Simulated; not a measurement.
Records of electronic-structure calculations. Some values are withheld and marked by numbers in brackets.

```
! title: Simulated STM of Al(110)-(2x1)-O added row
! method: plane-wave DFT, PBE-D3(BJ), built-in PAW; Tersoff-Hamann images (and 3 further levels or steps)
! program: unnamed code
! settings of one run: cutoff 420 eV, 16×10×1 k-mesh, smearing width 0.05 eV, surface Al(110)-(2x1)-O added row, biases (-0.3, -1, -2, 0.3, 1, 2) V, heights (3, 4.5) Å
! cost: 6 runs, 11 min in all on 2 threads of Arm Neoverse N1, shared host (the runs of this entry)
! notes: This run has no spin polarisation although its electron count is odd. The program’s warnings: published levels not confirmed and xc potential rough in thin density. The in-plane cell was held at the value typed in, not relaxed.
! work function: 4.08 eV
! filled states, sample bias -0.3 V, setpoint the mean density at 4.5 Å: corrugation 1.2 Å, highest over Al
! filled states, sample bias -1 V, setpoint the mean density at 3 Å: corrugation 1.8 Å, highest over Al
! filled states, sample bias -1 V, setpoint the mean density at 4.5 Å: corrugation 1.1 Å, highest over Al
! filled states, sample bias -2 V, setpoint the mean density at 3 Å: corrugation 1.5 Å, highest over Al
! filled states, sample bias -2 V, setpoint the mean density at 4.5 Å: [1]
! empty states, sample bias +0.3 V, setpoint the mean density at 3 Å: corrugation 1.5 Å, highest over Al
! empty states, sample bias +0.3 V, setpoint the mean density at 4.5 Å: corrugation 1.0 Å, highest over Al
! empty states, sample bias +1 V, setpoint the mean density at 3 Å: corrugation 1.6 Å, highest over Al
! empty states, sample bias +1 V, setpoint the mean density at 4.5 Å: corrugation 0.72 Å, highest over Al
! empty states, sample bias +2 V, setpoint the mean density at 3 Å: corrugation 1.3 Å, highest over Al
! empty states, sample bias +2 V, setpoint the mean density at 4.5 Å: corrugation 0.67 Å, highest over Al
CELL_PARAMETERS angstrom
4.05000 0.00000 0.00000
0.00000 5.72756 0.00000
0.00000 0.00000 22.82756
ATOMIC_POSITIONS crystal
Al 0.00000 0.00000 0.37236
Al 0.00000 0.50000 0.37236
Al 0.50000 0.25000 0.43508
Al 0.50000 0.75000 0.43508
Al 0.00000 0.00000 0.49331
Al 0.00000 0.50000 0.50005
Al 0.50000 0.26698 0.55571
Al 0.50000 0.73302 0.55571
Al 0.00000 0.00000 0.62112
O 0.50000 0.00000 0.60581
```

Fill in the bracketed values.

[1] filled states, sample bias -2 V, setpoint the mean density at 4.5 Å (Al(110)-(2x1)-O added row): corrugation 0.93 Å, highest over Al. Between 3 and 5 Å the density falls as exp(−2κz) with κ from 0.93 to 1.20 Å⁻¹, so the current drops by a factor of 6.4 to 11 per ångström.

[Logs are printed without paths, hosts, clocks, repeated set-up lines and the standing remarks that a program may print on its own settings, such as how far it seeks lower states.]

[Hosts, paths, dates, database ids (printed as entryN), source tags and the programs' standing remarks are cut or masked in the printed files.]
